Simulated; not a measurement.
**Simulated STM of Ag(110)-(2x1)-O added row**

What would an STM show on Ag(110)-(2x1)-O added row at several biases?

Calculated with an electronic-structure code; plane-wave DFT, LDA, built-in PAW, in the first sound run; inputs show where later runs differ.

## Step 1: Starting point

The cell holds 10 atoms: 9 Ag and 1 O. Its edges and angles: a = 4.090 Å, b = 5.784 Å, c = 22.884 Å, α = 90.0°, β = 90.0°, γ = 90.0°. Vacuum lies along c.

## Step 2: Relaxing the slab

The structure is relaxed first, because levels and dipoles at a surface follow the positions of the outer atoms.

Input file input.yaml:

```yaml
crystal:
  lattice:
    - [4.09, 0.0, 0.0]
    - [0.0, 5.7841334701, 0.0]
    - [0.0, 0.0, 22.8841334701]
  atoms:
    - { symbol: Ag, position: [0.0, 0.0, 0.3714363933] }
    - { symbol: Ag, position: [0.0, 0.5, 0.3714363933] }
    - { symbol: Ag, position: [0.5, 0.25, 0.4346257367] }
    - { symbol: Ag, position: [0.5, 0.75, 0.4346257367] }
    - { symbol: Ag, position: [0.0, 0.0, 0.49781508] }
    - { symbol: Ag, position: [0.0, 0.5, 0.49781508] }
    - { symbol: Ag, position: [0.5, 0.25, 0.5610044234] }
    - { symbol: Ag, position: [0.5, 0.75, 0.5610044234] }
    - { symbol: Ag, position: [0.0, 0.0, 0.6241937668] }
    - { symbol: O, position: [0.5, 0.0, 0.6285636067] }
kpoints:
  mp_grid: { grid: [7, 5, 1] }
hamiltonian:
  xc: lda
scf:
  occupations: { method: fermi_dirac, width: 0.1 }
  convergence: { dr2_threshold: 1.0e-08 }
efield:
  axis: 3
  dipole_correction: true
  ramp_position: 0.97
  ramp_width: 0.06
relax:
  f_tol: 0.015
  max_steps: 90
  constraints: [{ sites: [0, 1, 2, 3] }]
output:
  write_potential: true
  write_density: true
  volumetric_format: npy
```

Launch:

```console
$ dft run input.yaml --threads 4 --pin off --max-ram 6144MiB --backend cpu --events-out ev --progress --plain --runs-dir out
```

Numbers of over 12 decimals in the logs are rounded to 6 here.

The log of the run:

```text
Engine: dft, aarch64-unknown-linux-gnu
Pseudopotentials: kind: paw
Pseudopotential: Ag, paw, valence charge 19, recommended cutoff 420 eV (normal), Ag.paw
Pseudopotential: O, paw, valence charge 6, recommended cutoff 420 eV (normal), O.paw
Functional definition: SPW92
  exchange = slater_x
  correlation = pw_c
Crystal: 10 atoms, lattice volume = 541.372 Å³
Basis set: ecut = 420 eV, 10535 PW (Γ)
Bands: 107, of which v1, the nominal top of the filled ones, is band 89 counted from 1 (88 counted from 0)
Symmetry: 4 space group operations
Space group: Pmm2 (ITA 25), of the structure as read, at distance tolerance 8.2e-5 Å
k-points: 12 of 35
Non-local potential: Ag, projectors of the file, l = 0: 3, l = 1: 2, l = 2: 2, l = 3: 1
Non-local potential: O, projectors of the file, l = 0: 2, l = 1: 2, l = 2: 1
PAW form: soft (Blöchl's): semilocal exchange-correlation on the pseudo side does not see the compensation charge
PAW frozen core: Ag, regenerated for the run's functional, and the local potential with it (the file was generated under x = pbe(κ = 0.804, μ = 0.219515), c = pbe(β = 0.066725))
PAW frozen core: O, regenerated for the run's functional, and the local potential with it (the file was generated under x = pbe(κ = 0.804, μ = 0.219515), c = pbe(β = 0.066725))
PAW one-centre angular grid: Ag, 590 points (default); XC on 64 Gauss nodes
PAW one-centre angular grid: O, 110 points (default); XC on 64 Gauss nodes
Initial density: superposition of atomic densities (neutral atoms: chi_scale 0, normalization atom), corrected by the library's trained network
Initial wavefunctions: pseudopotential atomic-orbital guess
Functional: x = slater, c = lda
SCF iter   1: F=—  HF=-67672.538725 eV  |F-HF|=—  |Δ(HF+E_count)|=         —  Δρ=9.35e-3  dr2=6.85e-1  ethr=1.77e-3  p=-0.085 e·Å  D=-2.86e-2 V/Å  ΔV_dip=0.65 eV  dr2_dipole=9.22e-2  V_vac-E_F(+/−)=5.00/4.35 eV  ⟨swp⟩=7.8  Hψ=5429  notcnv=0  defer=37
efield: sawtooth ramp at fractional position 0.9700 (set: `efield.ramp_position`, or a place that a band, a saddle search or an elastic batch's reference lends), width 0.0600; the density the first Hamiltonian is built on has a dipole p = -0.085 e·Å; the dipole correction subtracts the counter field D = -2.86e-2 V/Å, which shifts the + side's vacuum level by +0.65 eV against the − side's; the planar-averaged density in the ramp window peaks in size at 9.2e-6 e/Å³
preconditioner: auto → LDOS  [metal: Δε(μ)=0.108 eV  Ē_g=8.909 eV  σ=0.100 eV  W_gap=0.26  n_scr=118 (ndim 8)  ℏωp=16.4 eV  f_vac=0.645  D(μ)=3.53/eV (n_scr^D=8)  β→1.0]
SCF iter   2: F=—  HF=-67672.579387 eV  |F-HF|=—  |Δ(HF+E_count)|=   4.07e-2  Δρ=1.06e-2  dr2=4.89e-1  ethr=3.87e-4  p=-0.086 e·Å  D=-2.89e-2 V/Å  ΔV_dip=0.66 eV  dr2_dipole=2.07e-3  V_vac-E_F(+/−)=5.19/4.53 eV  ⟨swp⟩=2.4  Hψ=2525  notcnv=0  defer=99
SCF iter   3: F=—  HF=-67672.439812 eV  |F-HF|=—  |Δ(HF+E_count)|=   1.40e-1  Δρ=1.60e-3  dr2=1.61e-2  ethr=2.76e-4  p=-0.072 e·Å  D=-2.40e-2 V/Å  ΔV_dip=0.55 eV  dr2_dipole=3.06e-3  V_vac-E_F(+/−)=5.04/4.49 eV  ⟨swp⟩=2.0  Hψ=1921  notcnv=0  defer=99
SCF iter   4: F=—  HF=-67672.436543 eV  |F-HF|=—  |Δ(HF+E_count)|=   3.27e-3  Δρ=5.64e-4  dr2=2.00e-3  ethr=9.10e-6  p=-0.057 e·Å  D=-1.92e-2 V/Å  ΔV_dip=0.44 eV  dr2_dipole=1.22e-4  V_vac-E_F(+/−)=4.94/4.50 eV  ⟨swp⟩=2.0  Hψ=2271  notcnv=0  defer=99
SCF iter   5: F=—  HF=-67672.436193 eV  |F-HF|=—  |Δ(HF+E_count)|=   3.50e-4  Δρ=1.54e-4  dr2=1.38e-4  ethr=1.13e-6  p=-0.058 e·Å  D=-1.95e-2 V/Å  ΔV_dip=0.45 eV  dr2_dipole=1.59e-5  V_vac-E_F(+/−)=4.95/4.50 eV  ⟨swp⟩=2.1  Hψ=2245  notcnv=0  defer=99
SCF iter   6: F=—  HF=-67672.436185 eV  |F-HF|=—  |Δ(HF+E_count)|=   7.60e-6  Δρ=3.94e-5  dr2=8.44e-6  ethr=7.78e-8  p=-0.057 e·Å  D=-1.92e-2 V/Å  ΔV_dip=0.44 eV  dr2_dipole=4.84e-7  V_vac-E_F(+/−)=4.94/4.51 eV  ⟨swp⟩=2.1  Hψ=1822  notcnv=0  defer=99
SCF iter   7: F=—  HF=-67672.436238 eV  |F-HF|=—  |Δ(HF+E_count)|=   5.28e-5  Δρ=1.24e-5  dr2=1.16e-6  ethr=4.77e-9  p=-0.057 e·Å  D=-1.92e-2 V/Å  ΔV_dip=0.44 eV  dr2_dipole=5.89e-8  V_vac-E_F(+/−)=4.95/4.51 eV  ⟨swp⟩=2.0  Hψ=1887  notcnv=0  defer=99
SCF iter   8: F=—  HF=-67672.436238 eV  |F-HF|=—  |Δ(HF+E_count)|=   5.39e-8  Δρ=3.86e-6  dr2=1.59e-7  ethr=6.53e-10  p=-0.057 e·Å  D=-1.92e-2 V/Å  ΔV_dip=0.44 eV  dr2_dipole=9.33e-9  V_vac-E_F(+/−)=4.95/4.51 eV  ⟨swp⟩=2.0  Hψ=1817  notcnv=0  defer=99
SCF iter   9: F=—  HF=-67672.436238 eV  |F-HF|=—  |Δ(HF+E_count)|=   1.80e-7  Δρ=1.37e-6  dr2=1.11e-8  ethr=9.00e-11  p=-0.057 e·Å  D=-1.92e-2 V/Å  ΔV_dip=0.44 eV  dr2_dipole=2.12e-10  V_vac-E_F(+/−)=4.95/4.51 eV  ⟨swp⟩=2.0  Hψ=1817  notcnv=0  defer=99
SCF iter  10: F=-67672.436238 eV  HF=-67672.436238 eV  |F-HF|=4.83e-9  |Δ(HF+E_count)|=   5.89e-8  Δρ=3.71e-7  dr2=8.21e-10  ethr=5.65e-12  p=-0.057 e·Å  D=-1.92e-2 V/Å  ΔV_dip=0.44 eV  dr2_dipole=3.99e-11  V_vac-E_F(+/−)=4.95/4.51 eV  ⟨swp⟩=8.0  Hψ=7438  notcnv=0
SCF 1 converged in 10 iterations: F = -67672.436238 eV  dr2 = 8.21e-10
  greatest PAW one-centre occupation: 1.002 electrons in one spin orbital (limit 2), on the Ag atom at site 3 (counted from 0), in its partial waves of l = 0
relax step   1: F+E_penalty+E_count = -67672.43623831 eV  Δ(F+E_penalty+E_count) = +0.000e0 eV  max|allowed force component| = 9.549e-1 eV/Å  Δτ_max = 0.0000 Å  (10 SCF iters, accepted)
Initial density: handed on by an earlier stage of this run
Initial wavefunctions: those handed on with the density
iter 1 solved again at ethr=1.56e-4 eV; its pass at ethr=3.10e-3 eV (dr2=2.77e-1 eV) is discarded
SCF iter   1: F=—  HF=-67672.700580 eV  |F-HF|=—  |Δ(HF+E_count)|=         —  Δρ=7.57e-3  dr2=2.73e-1  ethr=1.56e-4  p=-0.057 e·Å  D=-1.92e-2 V/Å  ΔV_dip=0.44 eV  dr2_dipole=1.39e-2  V_vac-E_F(+/−)=4.95/4.52 eV  ⟨swp⟩=1.7  Hψ=5102  notcnv=0  defer=96
efield: sawtooth ramp at fractional position 0.9700 (set: `efield.ramp_position`, or a place that a band, a saddle search or an elastic batch's reference lends), width 0.0600; the density the first Hamiltonian is built on has a dipole p = -0.057 e·Å; the dipole correction subtracts the counter field D = -1.92e-2 V/Å, which shifts the + side's vacuum level by +0.44 eV against the − side's; the planar-averaged density in the ramp window peaks in size at 6.7e-7 e/Å³
preconditioner: auto → LDOS  [metal: Δε(μ)=0.068 eV  Ē_g=9.135 eV  σ=0.100 eV  W_gap=0.17  n_scr=118 (ndim 8)  ℏωp=16.4 eV  f_vac=0.652  D(μ)=3.51/eV (n_scr^D=6)  β→1.0]
[...]
SCF iter   4: F=—  HF=-67672.634588 eV  |F-HF|=—  |Δ(HF+E_count)|=   2.83e-5  Δρ=3.19e-5  dr2=9.27e-6  ethr=7.99e-8  p=-0.077 e·Å  D=-2.57e-2 V/Å  ΔV_dip=0.59 eV  dr2_dipole=1.30e-6  V_vac-E_F(+/−)=5.07/4.48 eV  ⟨swp⟩=2.6  Hψ=2086  notcnv=0  defer=95
SCF iter   5: F=—  HF=-67672.634619 eV  |F-HF|=—  |Δ(HF+E_count)|=   3.07e-5  Δρ=8.78e-6  dr2=6.99e-7  ethr=5.24e-9  p=-0.077 e·Å  D=-2.57e-2 V/Å  ΔV_dip=0.59 eV  dr2_dipole=1.48e-7  V_vac-E_F(+/−)=5.07/4.48 eV  ⟨swp⟩=2.5  Hψ=2042  notcnv=0  defer=95
SCF iter   6: F=—  HF=-67672.634620 eV  |F-HF|=—  |Δ(HF+E_count)|=   1.17e-6  Δρ=2.70e-6  dr2=5.91e-8  ethr=3.95e-10  p=-0.077 e·Å  D=-2.58e-2 V/Å  ΔV_dip=0.59 eV  dr2_dipole=1.76e-8  V_vac-E_F(+/−)=5.07/4.48 eV  ⟨swp⟩=2.2  Hψ=1820  notcnv=0  defer=95
SCF iter   7: F=-67672.634621 eV  HF=-67672.634621 eV  |F-HF|=3.07e-8  |Δ(HF+E_count)|=   4.55e-7  Δρ=1.08e-6  dr2=7.98e-9  ethr=5.65e-12  p=-0.077 e·Å  D=-2.58e-2 V/Å  ΔV_dip=0.59 eV  dr2_dipole=1.32e-9  V_vac-E_F(+/−)=5.07/4.48 eV  ⟨swp⟩=9.0  Hψ=8130  notcnv=0
SCF 3 converged in 7 iterations: F = -67672.634621 eV  dr2 = 7.98e-9
relax step   3: F+E_penalty+E_count = -67672.63462063 eV  Δ(F+E_penalty+E_count) = -9.049e-3 eV  max|allowed force component| = 1.249e-1 eV/Å  Δτ_max = 0.0302 Å  (7 SCF iters, accepted)
[...]
relax step   4: F+E_penalty+E_count = -67672.63726740 eV  Δ(F+E_penalty+E_count) = -2.647e-3 eV  max|allowed force component| = 5.014e-2 eV/Å  Δτ_max = 0.0474 Å  (8 SCF iters, accepted)
SCF iter   1: F=—  HF=-67672.637815 eV  |F-HF|=—  |Δ(HF+E_count)|=         —  Δρ=3.96e-4  dr2=5.63e-4  ethr=4.79e-6  p=-0.088 e·Å  D=-2.93e-2 V/Å  ΔV_dip=0.67 eV  dr2_dipole=2.83e-8  V_vac-E_F(+/−)=5.16/4.49 eV  ⟨swp⟩=2.9  Hψ=3002  notcnv=0  defer=95
efield: sawtooth ramp at fractional position 0.9700 (set: `efield.ramp_position`, or a place that a band, a saddle search or an elastic batch's reference lends), width 0.0600; the density the first Hamiltonian is built on has a dipole p = -0.088 e·Å; the dipole correction subtracts the counter field D = -2.93e-2 V/Å, which shifts the + side's vacuum level by +0.67 eV against the − side's; the planar-averaged density in the ramp window peaks in size at 7.3e-7 e/Å³
preconditioner: auto → LDOS  [metal: Δε(μ)=0.054 eV  Ē_g=9.153 eV  σ=0.100 eV  W_gap=0.13  n_scr=118 (ndim 8)  ℏωp=16.4 eV  f_vac=0.652  D(μ)=3.43/eV (n_scr^D=6)  β→1.0]
SCF iter   2: F=—  HF=-67672.637752 eV  |F-HF|=—  |Δ(HF+E_count)|=   6.34e-5  Δρ=2.76e-4  dr2=4.99e-4  ethr=3.18e-7  p=-0.084 e·Å  D=-2.81e-2 V/Å  ΔV_dip=0.64 eV  dr2_dipole=1.65e-5  V_vac-E_F(+/−)=5.13/4.48 eV  ⟨swp⟩=3.0  Hψ=3019  notcnv=0  defer=95
SCF iter   3: F=—  HF=-67672.637610 eV  |F-HF|=—  |Δ(HF+E_count)|=   1.42e-4  Δρ=4.56e-5  dr2=1.39e-5  ethr=2.82e-7  p=-0.086 e·Å  D=-2.89e-2 V/Å  ΔV_dip=0.66 eV  dr2_dipole=2.55e-7  V_vac-E_F(+/−)=5.15/4.48 eV  ⟨swp⟩=2.0  Hψ=2182  notcnv=0  defer=95
SCF iter   4: F=—  HF=-67672.637645 eV  |F-HF|=—  |Δ(HF+E_count)|=   3.47e-5  Δρ=1.56e-5  dr2=1.69e-6  ethr=7.83e-9  p=-0.086 e·Å  D=-2.88e-2 V/Å  ΔV_dip=0.66 eV  dr2_dipole=7.34e-9  V_vac-E_F(+/−)=5.14/4.48 eV  ⟨swp⟩=2.8  Hψ=2446  notcnv=0  defer=95
SCF iter   5: F=—  HF=-67672.637645 eV  |F-HF|=—  |Δ(HF+E_count)|=   1.56e-7  Δρ=3.06e-6  dr2=4.57e-8  ethr=9.53e-10  p=-0.086 e·Å  D=-2.88e-2 V/Å  ΔV_dip=0.66 eV  dr2_dipole=5.74e-10  V_vac-E_F(+/−)=5.14/4.48 eV  ⟨swp⟩=2.6  Hψ=2313  notcnv=0  defer=95
SCF iter   6: F=-67672.637645 eV  HF=-67672.637645 eV  |F-HF|=5.94e-8  |Δ(HF+E_count)|=   1.88e-7  Δρ=9.05e-7  dr2=4.14e-9  ethr=5.65e-12  p=-0.086 e·Å  D=-2.88e-2 V/Å  ΔV_dip=0.66 eV  dr2_dipole=4.72e-11  V_vac-E_F(+/−)=5.14/4.48 eV  ⟨swp⟩=9.2  Hψ=8458  notcnv=0
SCF 5 converged in 6 iterations: F = -67672.637645 eV  dr2 = 4.14e-9
relax step   5: F+E_penalty+E_count = -67672.63764515 eV  Δ(F+E_penalty+E_count) = -3.777e-4 eV  max|allowed force component| = 8.061e-3 eV/Å  Δτ_max = 0.0185 Å  (6 SCF iters, accepted)
NSCF: frozen V_eff on 12 k-points
the band table was solved once a step of the walk had ended and its energy, with any forces and stress, was formed, with the checks that follow a solve (6916 applications of the Hamiltonian). They found nothing against the state; the energy, forces and stress were not computed again (output.eigenvalues in the input reference)
WARN: The output density's exchange-correlation potential varies sharply where the density is thin. Do not read a vacuum level from v_tot or v_xc, or from such a field of the output density. On a cell that repeats whose density bears no net charge and no dipole along the vacuum's axis use v_es (v_loc + v_h of the components); under efield.dipole_correction with no amplitude use v_es + v_field, which holds any externa [...]
SCF converged after 6 iterations
Free energy (F): -67672.637645 eV
Harris-Foulkes:  -67672.637645 eV  (|F-HF|=5.94e-8)
Internal energy: -67672.527666 eV  (E = F + TS)
E sigma→0 (E₀):  -67672.582655 eV
Entropy (-TS):   -0.109980 eV (-10.998 meV/atom)
Fermi energy:    1.527068 eV
Dipole field:    D = -0.028779 V/Å  (p = -0.086100 e·Å, saw-weighted, corrected)
Work function:   Φ+ = 5.1425 eV   Φ− = 4.4840 eV
Levels:          The Fermi level and band energies are counted from a zero that moves with the ramp; work functions are not
--- Per-component energies (eV) ---
  E_band       = -4819.926110
  E_kinetic    = 4918.622891
  E_local      = -252833.389884  (includes V_loc(G=0)·N_el)
  E_nonlocal   = 833.683063
  E_hartree    = 124110.002288
  E_xc         = -1718.835883
  E_vxc        = -2195.791327  (∫ρ·V_xc dr)
  E_paw        = -34083.238679  (= ΣΔE_a)
  E_vpaw       = -3761.318558  (= ΣTr[D̂ρ^β])
  E_aug_tail   = 0.004770  (compensation charges beyond the density's cutoff)
  E_efield     = 0.001239  (sawtooth field / dipole correction)
  E_vefield    = -1.734435  (∫n·V_field dr)
  E_ewald      = 91094.002340
  E_core_change = 6.620189  (= ΣΔE_core)
  E_smearing   = -0.109980  (= −TS)
  E_closure    = 0.000000  (closes the sum)
  Σ components = -67672.637645   (vs F -67672.637645, Δ=0.00e0)
--- Forces (eV/Å), atoms counted from 1 ---
  atom   1  Ag     0.00000000     0.00000000     0.64841658
  atom   2  Ag     0.00000000     0.00000000     0.55388607
  atom   3  Ag    -0.00000000     0.06573146    -0.59946423
  atom   4  Ag    -0.00000000    -0.06573146    -0.59946423
  atom   5  Ag     0.00000000     0.00000000     0.00399892
  atom   6  Ag     0.00000000     0.00000000     0.00121139
  atom   7  Ag    -0.00000000    -0.00413373     0.00034283
  atom   8  Ag     0.00000000     0.00413373     0.00034283
  atom   9  Ag    -0.00000000     0.00000000    -0.00806141
  atom  10  O     -0.00000000     0.00000000    -0.00162849
  max |Σ_I F_I| component: 4.20e-4 eV/Å
--- Band table (eV; the first three rows and the last of 12) ---
  k-point 0: bands = [... 85 lower, -0.4267, -0.2146, 1.2932, 1.4101, 1.7568, 2.9569, 3.2060, 3.6680, ... 14 higher]
  k-point 1: bands = [... 85 lower, -0.7780, -0.4061, 0.1059, 1.4911, 1.9019, 3.6367, 3.7760, 3.9920, ... 14 higher]
  k-point 2: bands = [... 85 lower, -0.9490, -0.7090, 0.0407, 0.8950, 2.3666, 3.1310, 4.4338, 5.2830, ... 14 higher]
  k-point 11: bands = [... 85 lower, 0.2593, 0.3645, 0.6419, 1.4116, 1.6430, 2.4594, 2.8051, 3.8239, ... 14 higher]
--- Relaxed structure (5 steps of the walk, 5 accepted, 0 SCFs on fresh bases) ---
  F+E_penalty+E_count = -67672.63764515 eV   max|allowed force component| = 8.061e-3 eV/Å
  atoms:
    - { symbol: Ag, position: [0.0, 0.0, 0.371436] }
    - { symbol: Ag, position: [0.0, 0.5, 0.371436] }
    - { symbol: Ag, position: [0.5, 0.25, 0.434626] }
    - { symbol: Ag, position: [0.5, 0.75, 0.434626] }
    - { symbol: Ag, position: [-4.517600812549906e-18, 0.0, 0.492967] }
    - { symbol: Ag, position: [-2.8407561606592177e-18, 0.5, 0.494766] }
    - { symbol: Ag, position: [0.5, 0.260150, 0.553171] }
    - { symbol: Ag, position: [0.5, 0.739850, 0.553171] }
    - { symbol: Ag, position: [-7.685725219575374e-18, 0.0, 0.615945] }
    - { symbol: O, position: [0.5, 0.0, 0.623643] }
```

The job ended after 94 s (4 threads of Arm Neoverse V1, shared host; peak memory 1.5 GiB; 6 min of CPU time).

This run has no spin polarisation although its electron count is odd.

The steps of the relaxation:

| step | energy less that of the first step (eV) | largest force component (eV/Å) |
| --- | --- | --- |
| 1 | 0.0000 | 0.9549 |
| 2 | -0.1893 | 0.3229 |
| 3 | -0.1984 | 0.1249 |
| 4 | -0.2010 | 0.0501 |
| 5 | -0.2014 | 0.0081 |

Forces are held to the 4 operations that the run works with; a distortion that breaks them can't arise in this run.

The atoms that moved most (Å):

| atom | dx | dy | dz | length |
| --- | --- | --- | --- | --- |
| Ag9 | 0.000 | 0.000 | -0.189 | 0.189 |
| Ag7 | 0.000 | 0.059 | -0.179 | 0.189 |
| Ag8 | 0.000 | -0.059 | -0.179 | 0.189 |
| O10 | 0.000 | 0.000 | -0.113 | 0.113 |
| Ag5 | 0.000 | 0.000 | -0.111 | 0.111 |
| Ag6 | 0.000 | 0.000 | -0.070 | 0.070 |

This step gave:

* energy at zero smearing: -67672.5827 eV
* work function, upper face: 5.143 eV
* work function, lower face: 4.484 eV
* dipole along the normal: -0.08610 e·Å
* step between the vacuum levels: 0.6586 eV

The relaxation took 5 steps and lowered the energy by 0.20 eV; the largest force on the free atoms ends at 0.0081 eV/Å.

The work function of the upper face is 5.14 eV.

(Continued in part 2 of 3.)

[Logs are printed without paths, hosts, clocks, repeated set-up lines and the standing remarks that a program may print on its own settings, such as how far it seeks lower states.]

[Hosts, paths, dates, database ids (printed as entryN), source tags and the programs' standing remarks are cut or masked in the printed files.]
